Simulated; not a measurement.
# 1T-BiSBr monolayer in a perpendicular field

What dipole does a perpendicular field induce in the 1T-BiSBr monolayer, and does the gap follow? A positive field points along +c.

Method: plane-wave DFT, PBE-D3(BJ), built-in PAW.

### Step 1. Set-up

The cell holds 3 atoms: 1 Br, 1 Bi and 1 S. Cell: a = 4.156 Å, b = 4.156 Å, c = 36.800 Å, α = 90.0°, β = 90.0°, γ = 120.0°. Vacuum lies along c.

### Step 2. Relaxation

The starting cell is a guess, so the in-plane lattice and the atoms are relaxed first, with the slab cut off from its images along the normal.

File input.yaml:

```yaml
crystal:
  lattice:
    - [4.15625, 0.0, 0.0]
    - [-2.078125, 3.5994180845, 0.0]
    - [0.0, 0.0, 36.8000743248]
  atoms:
    - { symbol: Br, position: [0.6666666667, 0.3333333333, 0.4605968958] }
    - { symbol: Bi, position: [0.0, 0.0, 0.5052766157] }
    - { symbol: S, position: [0.3333333333, 0.6666666667, 0.5394031042] }
  periodic: [true, true, false]
kpoints:
  mp_grid: { grid: [12, 12, 1] }
hamiltonian:
  xc: pbe
  dispersion: d3bj
scf:
  occupations: { method: fermi_dirac, width: 0.05 }
  convergence: { dr2_threshold: 1.0e-09 }
relax:
  f_tol: 0.004
  max_steps: 90
  cell: {}
output:
  write_potential: true
  write_density: true
  volumetric_format: npy
```

Run with:

```console
> dft run input.yaml --threads 2 --pin off --max-ram 3072MiB --backend cpu --events-out ev --progress --plain --runs-dir out
```

Numbers of over 12 decimals in the logs are rounded to 6 here.

Log:

```text
Warning: relax.cell: scf.convergence.dr2_threshold = 1e-9 eV is looser than the 1.8027555014e-10 eV advised for a relaxation that steers and ends on the stress (1e-10 eV for each atom of the cell: 3, times the square of relax.cell.stress_2d_tol = 0.05 N/m over 12.9 Å (the atoms' height at the walk's start and 5 Å past either face), 3.876e-2 GPa, over a crystal's default 0.05). What an SCF threshold leaves in a stress goes as its square root, and in the free energy as the threshold itself, and one threshold admits the most on a small cell: [figures from the program's tests cut] Set scf.convergence.dr2_threshold to 1.8027555014e-10 eV or tighter. [rest of the remark cut]
Engine: dft, x86_64-unknown-linux-gnu
Pseudopotentials: kind: paw
Pseudopotential: Br, paw, valence charge 7, recommended cutoff 420 eV (normal), Br.paw
Pseudopotential: Bi, paw, valence charge 15, recommended cutoff 420 eV (normal), Bi.paw
Pseudopotential: S, paw, valence charge 6, recommended cutoff 420 eV (normal), S.paw
Functional definition: PBE
  parameter kappa = 0.804
  parameter beta = 0.066725
  exchange = pbe_x(kappa = kappa, mu = beta*pi^2/3)
  correlation = pbe_c(beta = beta)
Crystal: 3 atoms, lattice volume = 550.532 Å³
Basis set: ecut = 420 eV, 10629 PW (Γ), exchange–correlation on 60×60×500 points (8 copies of the dense FFT grid, shifted against one another)
Bands: 18, of which v1, the nominal top of the filled ones, is band 14 counted from 1 (13 counted from 0)
Symmetry: 6 space group operations
Space group: P3m1 (ITA 156), of the structure as read, at distance tolerance 8.2e-5 Å
k-points: 19 of 144 (time reversal used)
Non-local potential: Br, projectors of the file, l = 0: 2, l = 1: 2, l = 2: 2
Non-local potential: Bi, projectors of the file, l = 0: 2, l = 1: 2, l = 2: 2, l = 3: 2
Non-local potential: S, projectors of the file, l = 0: 2, l = 1: 2, l = 2: 2
PAW form: soft (Blöchl's): semilocal exchange-correlation on the pseudo side does not see the compensation charge
PAW one-centre angular grid: Br, 110 points (default); XC on 64 Gauss nodes
PAW one-centre angular grid: Bi, 590 points (default); XC on 64 Gauss nodes
PAW one-centre angular grid: S, 110 points (default); XC on 64 Gauss nodes
Initial density: superposition of atomic densities (neutral atoms: chi_scale 0, normalization atom), corrected by the library's trained network
Initial wavefunctions: pseudopotential atomic-orbital guess
Functional: x = pbe(κ = 0.804, μ = 0.219515), c = pbe(β = 0.066725)
SCF iter   1: F=—  HF=-16083.832707 eV  |F-HF|=—  |Δ(HF+E_count)|=         —  Δρ=4.55e-4  dr2=1.54e-2  ethr=1.77e-3  ⟨swp⟩=16.2  Hψ=3431  notcnv=0
preconditioner: auto → Resta (q_TF=auto, 1.661 Å⁻¹)  ε∞=1.5  [insulator: Δε(μ)=1.409 eV  Ē_g=9.800 eV  σ=0.050 eV  W_gap=1.00  n_scr=18 (ndim 8)  ℏωp=6.7 eV  f_vac=0.814  D(μ)=0.00/eV (n_scr^D=0)  ε∞_Penn≈1.5  vacuum switching on, ρ_ref=7.0e-3 e/Å³]
SCF iter   2: F=—  HF=-16083.837519 eV  |F-HF|=—  |Δ(HF+E_count)|=   4.81e-3  Δρ=1.09e-3  dr2=4.82e-2  ethr=5.49e-5  ⟨swp⟩=4.5  Hψ=1037  notcnv=0
SCF iter   3: F=—  HF=-16083.832192 eV  |F-HF|=—  |Δ(HF+E_count)|=   5.33e-3  Δρ=1.96e-4  dr2=1.20e-3  ethr=5.49e-5  ⟨swp⟩=3.4  Hψ=609  notcnv=0
SCF iter   4: F=—  HF=-16083.832460 eV  |F-HF|=—  |Δ(HF+E_count)|=   2.68e-4  Δρ=8.32e-5  dr2=4.29e-5  ethr=4.27e-6  ⟨swp⟩=2.5  Hψ=649  notcnv=0
SCF iter   5: F=—  HF=-16083.832548 eV  |F-HF|=—  |Δ(HF+E_count)|=   8.76e-5  Δρ=2.26e-5  dr2=3.71e-6  ethr=1.53e-7  ⟨swp⟩=3.6  Hψ=830  notcnv=0
SCF iter   6: F=—  HF=-16083.832556 eV  |F-HF|=—  |Δ(HF+E_count)|=   8.10e-6  Δρ=5.63e-6  dr2=2.01e-7  ethr=1.32e-8  ⟨swp⟩=3.2  Hψ=754  notcnv=0
SCF iter   7: F=—  HF=-16083.832363 eV  |F-HF|=—  |Δ(HF+E_count)|=   1.92e-4  Δρ=1.11e-6  dr2=6.17e-9  ethr=7.18e-10  ⟨swp⟩=3.1  Hψ=715  notcnv=0
SCF iter   8: F=—  HF=-16083.832363 eV  |F-HF|=—  |Δ(HF+E_count)|=   5.95e-8  Δρ=3.37e-7  dr2=1.82e-9  ethr=3.57e-12  ⟨swp⟩=13.3  Hψ=3050  notcnv=0
SCF iter   9: F=-16083.832363 eV  HF=-16083.832363 eV  |F-HF|=1.53e-10  |Δ(HF+E_count)|=  5.29e-10  Δρ=9.56e-8  dr2=8.10e-11  ethr=3.57e-12  ⟨swp⟩=10.6  Hψ=2397  notcnv=0
SCF 1 converged in 9 iterations: F = -16083.832363 eV  dr2 = 8.10e-11
  greatest PAW one-centre occupation: 0.990 electrons in one spin orbital (limit 2), on the Bi atom at site 1 (counted from 0), in its partial waves of l = 2
relax step   1: F+E_penalty+E_count = -16083.83236348 eV  Δ(F+E_penalty+E_count) = +0.000e0 eV  max|allowed force component| = 1.431e0 eV/Å  Δτ_max = 0.0000 Å  P = +1.806 N/m  Ω = 550.532 Å³  fix = [c, alpha, beta]  reactions: c +0.000 N/m  (9 SCF iters, accepted)
Crystal: 3 atoms, lattice volume = 552.175 Å³
Basis set: ecut = 420 eV, 10665 PW (Γ), exchange–correlation on 60×60×500 points (8 copies of the dense FFT grid, shifted against one another)
Initial density: handed on by an earlier stage of this run
Initial wavefunctions: those handed on with the density
iter 1 solved again at ethr=8.54e-4 eV; its pass at ethr=3.10e-3 eV (dr2=2.39e-1 eV) is discarded
SCF iter   1: F=—  HF=-16084.090131 eV  |F-HF|=—  |Δ(HF+E_count)|=         —  Δρ=2.46e-3  dr2=2.58e-1  ethr=8.54e-4  ⟨swp⟩=1.9  Hψ=2722  notcnv=0
eigensolver tolerance schedule calibrated: the retry pair's looser diagonalisation under-reported the residual by θ = 0.07 (0.13/decade); ethr = c·dr2/N_el runs at the constant in force after the calibration composes with the one it found (an armed cap, an earlier calibration), c = 6.0e-2
preconditioner: auto → Resta (q_TF=auto, 1.660 Å⁻¹)  ε∞=1.5  [insulator: Δε(μ)=1.562 eV  Ē_g=9.433 eV  σ=0.050 eV  W_gap=1.00  n_scr=18 (ndim 8)  ℏωp=6.7 eV  f_vac=0.805  D(μ)=0.00/eV (n_scr^D=0)  ε∞_Penn≈1.5  vacuum switching on, ρ_ref=6.5e-3 e/Å³]
SCF iter   2: F=—  HF=-16084.156218 eV  |F-HF|=—  |Δ(HF+E_count)|=   6.61e-2  Δρ=4.69e-3  dr2=9.98e-1  ethr=5.53e-4  ⟨swp⟩=6.5  Hψ=1193  notcnv=0  recentre
SCF iter   3: F=—  HF=-16084.056194 eV  |F-HF|=—  |Δ(HF+E_count)|=   1.00e-1  Δρ=1.19e-3  dr2=3.41e-2  ethr=5.53e-4  ⟨swp⟩=6.7  Hψ=1098  notcnv=0
SCF iter   4: F=—  HF=-16084.051161 eV  |F-HF|=—  |Δ(HF+E_count)|=   5.03e-3  Δρ=4.12e-4  dr2=9.09e-4  ethr=7.31e-5  ⟨swp⟩=4.0  Hψ=652  notcnv=0  defer=1
SCF iter   5: F=—  HF=-16084.051186 eV  |F-HF|=—  |Δ(HF+E_count)|=   2.55e-5  Δρ=9.21e-5  dr2=3.44e-5  ethr=1.95e-6  ⟨swp⟩=3.2  Hψ=747  notcnv=0
SCF iter   6: F=—  HF=-16084.051181 eV  |F-HF|=—  |Δ(HF+E_count)|=   5.05e-6  Δρ=4.21e-5  dr2=6.69e-6  ethr=7.38e-8  ⟨swp⟩=3.4  Hψ=725  notcnv=0
SCF iter   7: F=—  HF=-16084.051189 eV  |F-HF|=—  |Δ(HF+E_count)|=   7.75e-6  Δρ=5.14e-6  dr2=2.27e-7  ethr=1.43e-8  ⟨swp⟩=2.5  Hψ=564  notcnv=0
[...]
iter 1 solved again at ethr=1.77e-5 eV; its pass at ethr=3.10e-3 eV (dr2=4.95e-3 eV) is discarded
SCF iter   1: F=—  HF=-16084.074993 eV  |F-HF|=—  |Δ(HF+E_count)|=         —  Δρ=6.72e-4  dr2=4.94e-3  ethr=1.77e-5  ⟨swp⟩=3.8  Hψ=3238  notcnv=0
preconditioner: auto → Resta (q_TF=auto, 1.667 Å⁻¹)  ε∞=1.5  [insulator: Δε(μ)=1.775 eV  Ē_g=9.384 eV  σ=0.050 eV  W_gap=1.00  n_scr=18 (ndim 8)  ℏωp=6.8 eV  f_vac=0.803  D(μ)=0.00/eV (n_scr^D=0)  ε∞_Penn≈1.5  vacuum switching on, ρ_ref=6.4e-3 e/Å³]
SCF iter   2: F=—  HF=-16084.073947 eV  |F-HF|=—  |Δ(HF+E_count)|=   1.05e-3  Δρ=3.51e-4  dr2=1.86e-3  ethr=1.76e-5  ⟨swp⟩=2.1  Hψ=434  notcnv=0
SCF iter   3: F=—  HF=-16084.074166 eV  |F-HF|=—  |Δ(HF+E_count)|=   2.19e-4  Δρ=3.24e-4  dr2=4.55e-3  ethr=6.65e-6  ⟨swp⟩=3.4  Hψ=596  notcnv=0  recentre
SCF iter   4: F=—  HF=-16084.073704 eV  |F-HF|=—  |Δ(HF+E_count)|=   4.62e-4  Δρ=1.26e-4  dr2=2.80e-4  ethr=6.65e-6  ⟨swp⟩=2.1  Hψ=394  notcnv=0
SCF iter   5: F=—  HF=-16084.073690 eV  |F-HF|=—  |Δ(HF+E_count)|=   1.41e-5  Δρ=4.56e-5  dr2=8.34e-6  ethr=1.00e-6  ⟨swp⟩=2.3  Hψ=503  notcnv=0
SCF iter   6: F=—  HF=-16084.073697 eV  |F-HF|=—  |Δ(HF+E_count)|=   7.33e-6  Δρ=1.29e-5  dr2=1.60e-6  ethr=2.98e-8  ⟨swp⟩=3.5  Hψ=745  notcnv=0
SCF iter   7: F=—  HF=-16084.073506 eV  |F-HF|=—  |Δ(HF+E_count)|=   1.91e-4  Δρ=3.21e-6  dr2=4.84e-8  ethr=5.71e-9  ⟨swp⟩=2.5  Hψ=556  notcnv=0
SCF iter   8: F=—  HF=-16084.073506 eV  |F-HF|=—  |Δ(HF+E_count)|=   3.81e-8  Δρ=8.13e-7  dr2=3.49e-9  ethr=1.73e-10  ⟨swp⟩=2.9  Hψ=723  notcnv=0
SCF iter   9: F=-16084.073506 eV  HF=-16084.073506 eV  |F-HF|=2.00e-10  |Δ(HF+E_count)|=   2.35e-9  Δρ=2.29e-7  dr2=2.81e-10  ethr=3.57e-12  ⟨swp⟩=12.5  Hψ=2849  notcnv=0
SCF 3 converged in 9 iterations: F = -16084.073506 eV  dr2 = 2.81e-10
relax step   3: F+E_penalty+E_count = -16084.07350649 eV  Δ(F+E_penalty+E_count) = -2.251e-2 eV  max|allowed force component| = 6.140e-2 eV/Å  Δτ_max = 0.0514 Å  P = -0.753 N/m  Ω = 538.737 Å³  energy of the carried Pulay correction = +2.510e-4 eV  fix = [c, alpha, beta]  reactions: c -0.000 N/m  (9 SCF iters, accepted)
[...]
relax step   4: F+E_penalty+E_count = -16084.08342105 eV  Δ(F+E_penalty+E_count) = -9.915e-3 eV  max|allowed force component| = 4.356e-2 eV/Å  Δτ_max = 0.0351 Å  P = -0.123 N/m  Ω = 522.831 Å³  energy of the carried Pulay correction = +5.982e-4 eV  fix = [c, alpha, beta]  reactions: c -0.000 N/m  (10 SCF iters, accepted)
[...]
relax step   5: F+E_penalty+E_count = -16084.08372646 eV  Δ(F+E_penalty+E_count) = -3.054e-4 eV  max|allowed force component| = 8.011e-3 eV/Å  Δτ_max = 0.0051 Å  P = -0.013 N/m  Ω = 522.315 Å³  energy of the carried Pulay correction = +6.097e-4 eV  fix = [c, alpha, beta]  reactions: c -0.000 N/m  (7 SCF iters, accepted)
[...]
relax step   6: F+E_penalty+E_count = -16084.08373404 eV  Δ(F+E_penalty+E_count) = -7.584e-6 eV  max|allowed force component| = 4.607e-5 eV/Å  Δτ_max = 0.0011 Å  P = +0.000 N/m  Ω = 522.284 Å³  energy of the carried Pulay correction = +6.104e-4 eV  fix = [c, alpha, beta]  reactions: c +0.000 N/m  (6 SCF iters, accepted)
Initial wavefunctions: pseudopotential atomic-orbital guess (no wavefunctions were taken with the density)
iter 1 solved again at ethr=1.88e-6 eV; its pass at ethr=3.10e-3 eV (dr2=5.26e-4 eV) is discarded
SCF iter   1: F=—  HF=-16084.083178 eV  |F-HF|=—  |Δ(HF+E_count)|=         —  Δρ=2.18e-5  dr2=4.42e-7  ethr=1.88e-6  ⟨swp⟩=5.2  Hψ=4754  notcnv=0
eigensolver tolerance schedule: the retry pair's looser diagonalisation over-reported the residual by 1187.22 of it (diagonalisation noise at 2.57 of the residual, at the tolerance the schedule requests for it); recorded, not acted on — ethr = c·dr2/N_el stays at c = 1.0e-1
preconditioner: auto → Resta (q_TF=auto, 1.675 Å⁻¹)  ε∞=1.5  [insulator: Δε(μ)=1.866 eV  Ē_g=9.440 eV  σ=0.050 eV  W_gap=1.00  n_scr=18 (ndim 8)  ℏωp=6.9 eV  f_vac=0.801  D(μ)=0.00/eV (n_scr^D=0)  ε∞_Penn≈1.5  vacuum switching on, ρ_ref=6.5e-3 e/Å³]
SCF iter   2: F=—  HF=-16084.083132 eV  |F-HF|=—  |Δ(HF+E_count)|=   4.54e-5  Δρ=1.09e-5  dr2=1.35e-7  ethr=1.58e-9  ⟨swp⟩=4.8  Hψ=1130  notcnv=0
SCF iter   3: F=—  HF=-16084.083133 eV  |F-HF|=—  |Δ(HF+E_count)|=   2.86e-7  Δρ=5.27e-6  dr2=1.23e-6  ethr=4.84e-10  ⟨swp⟩=2.5  Hψ=650  notcnv=0  recentre
SCF iter   4: F=—  HF=-16084.083133 eV  |F-HF|=—  |Δ(HF+E_count)|=   1.21e-7  Δρ=1.55e-6  dr2=8.79e-9  ethr=4.84e-10  ⟨swp⟩=3.6  Hψ=708  notcnv=0
SCF iter   5: F=-16084.083133 eV  HF=-16084.083133 eV  |F-HF|=4.84e-10  |Δ(HF+E_count)|=   2.33e-9  Δρ=6.20e-7  dr2=6.58e-10  ethr=3.57e-12  ⟨swp⟩=14.2  Hψ=3465  notcnv=0
SCF 7 converged in 5 iterations: F = -16084.083133 eV  dr2 = 6.58e-10
relax step   7: F+E_penalty+E_count = -16084.08313255 eV  Δ(F+E_penalty+E_count) = +6.015e-4 eV  max|allowed force component| = 1.679e-4 eV/Å  Δτ_max = 0.0000 Å  P = -0.000 N/m  Ω = 522.284 Å³  fix = [c, alpha, beta]  reactions: c -0.000 N/m  stress off target by 3.40e-5 N/m on what of the cell is left free  SCF on the basis re-selected at this cell (its energy is not comparable with the rows above)  (5 SCF iters)
basis re-selected at this cell: Δ(F+E_penalty+E_count) = +6.015e-4 eV, ΔP = -0.000 N/m vs the last step (what re-selecting the basis moved, of the pressure what is left beyond the Pulay correction that the steps carried, after the strain that the cell walked since its last selection, with what the two solves' SCF thresholds leave and, on support functions, any second-order correction that the steps lacked; it is no m [...]
SCF converged after 5 iterations
Free energy (F): -16084.083133 eV
Harris-Foulkes:  -16084.083133 eV  (|F-HF|=4.84e-10)
Internal energy: -16084.083133 eV  (E = F + TS)
E sigma→0 (E₀):  -16084.083133 eV
Fermi energy:    -5.594543 eV
--- Per-component energies (eV) ---
  E_band       = -499.700077
  E_kinetic    = 539.123176
  E_local      = -40523.027063  (includes V_loc(G=0)·N_el)
  E_nonlocal   = 661.372557
  E_hartree    = 19729.787687
  E_xc         = -512.722077
  E_vxc        = -334.640217  (∫ρ·V_xc dr)
  E_paw        = -13509.412038  (= ΣΔE_a)
  E_vpaw       = -302.102756  (= ΣTr[D̂ρ^β])
  E_aug_tail   = -0.000417  (compensation charges beyond the density's cutoff)
  E_ewald      = 17531.461813
  E_disp       = -0.666771  (pairwise vdW)
  E_smearing   = -0.000000  (= −TS)
  E_closure    = 0.000000  (closes the sum)
  Σ components = -16084.083133   (vs F -16084.083133, Δ=0.00e0)
--- Forces (eV/Å), atoms counted from 1 ---
  atom   1  Br    -0.00000000    -0.00000000    -0.00006078
  atom   2  Bi    -0.00000000    -0.00000000    -0.00010700
  atom   3  S      0.00000000     0.00000000     0.00016798
  max |Σ_I F_I| component: 1.88e-7 eV/Å
--- 2D stress c σ (N/m, compression-positive) ---
       -0.000034       0.000000       0.000000
        0.000000      -0.000034       0.000000
        0.000000       0.000000      -0.000000
  P = ½ c Tr σ = -0.0000 N/m
--- Band table (eV; the first three rows and the last of 19) ---
  k-point 0: bands = [... 10 lower, -7.9002, -7.4893, -7.4893, -6.9788, -4.7403, -3.4238, -3.4238, -0.5413]
  k-point 1: bands = [... 10 lower, -8.0320, -7.7027, -7.4724, -6.7603, -4.4781, -3.4875, -3.3174, -0.3991]
  k-point 2: bands = [... 10 lower, -8.3158, -7.8740, -7.4818, -6.6114, -4.1444, -3.2905, -3.0614, -0.2110]
  k-point 18: bands = [... 10 lower, -9.6975, -8.0272, -7.8211, -6.9200, -2.9481, -2.6253, -2.1072, 1.3464]
--- Relaxed structure (6 steps of the walk, 6 accepted, 1 SCFs on fresh bases) ---
  F+E_penalty+E_count = -16084.08313255 eV   max|allowed force component| = 1.679e-4 eV/Å   (the final SCF, on the basis selected at the relaxed cell)
  cell:  # Å, volume = 522.2840 Å³
    - [4.048216, -7.996119926320818e-18, 0]
    - [-2.024108, 3.505858, 0]
    - [0, 0, 36.8000743248]
  atoms:
    - { symbol: Br, position: [0.666667, 0.333333, 0.453240] }
    - { symbol: Bi, position: [0, 0, 0.506740] }
    - { symbol: S, position: [0.333333, 0.666667, 0.545297] }
```

Run time: 72 s. Hardware: 2 threads of Intel Xeon Platinum 8259CL at 2.50GHz (Skylake/Cascade Lake), shared host; peak memory 0.78 GiB; 2.3 min of CPU time.

Relaxation path:

| step | energy less that of the first step (eV) | largest force component (eV/Å) | volume (Å³) |
| --- | --- | --- | --- |
| 1 | 0.0000 | 1.4307 | 550.53 |
| 2 | -0.2186 | 0.0963 | 552.18 |
| 3 | -0.2411 | 0.0614 | 538.74 |
| 4 | -0.2511 | 0.0436 | 522.83 |
| 5 | -0.2514 | 0.0080 | 522.31 |
| 6 | -0.2514 | 0.0000 | 522.28 |
| 7* | -0.2508 | 0.0002 | 522.28 |

Relaxation steps marked * repeat the geometry before them on a plane-wave basis chosen anew for their cell, so energy and pressure can jump there.

Forces are held to the 6 operations that the run works with; a distortion that breaks them can't arise in this run.

| cell as run | before | after | change |
| --- | --- | --- | --- |
| a (Å) | 4.156 | 4.048 | -2.6 % |
| b (Å) | 4.156 | 4.048 | -2.6 % |

The atoms that moved most (Å, along periodic axes as changes of fractional coordinates times the final cell, across vacuum about the mean position):

| atom | dx | dy | dz | length |
| --- | --- | --- | --- | --- |
| Br1 | 0.000 | 0.000 | -0.271 | 0.271 |
| S3 | 0.000 | 0.000 | 0.217 | 0.217 |
| Bi2 | 0.000 | 0.000 | 0.054 | 0.054 |

The relaxed structure:

```
Br Bi S
1.0
     4.04822    0.00000    0.00000
    -2.02411    3.50586    0.00000
     0.00000    0.00000   36.80007
Br Bi S
1 1 1
Direct
  0.66667 0.33333 0.45324
  0.00000 0.00000 0.50674
  0.33333 0.66667 0.54530
```

Numbers from this step:

- gap on the k-mesh: 1.866 eV

The lattice constant a goes from 4.156 to 4.048 Å.

(Part 1 of 2 ends here.)

[Logs are printed without paths, hosts, clocks, repeated set-up lines and the standing remarks that a program may print on its own settings, such as how far it seeks lower states.]

[Hosts, paths, dates, database ids (printed as entryN), source tags and the programs' standing remarks are cut or masked in the printed files.]

[Maps of the electrostatic potential energy from the program leave out the sawtooth potential of an applied field or a dipole correction, so their vacuum need not be flat; planar profiles and work functions include it.]
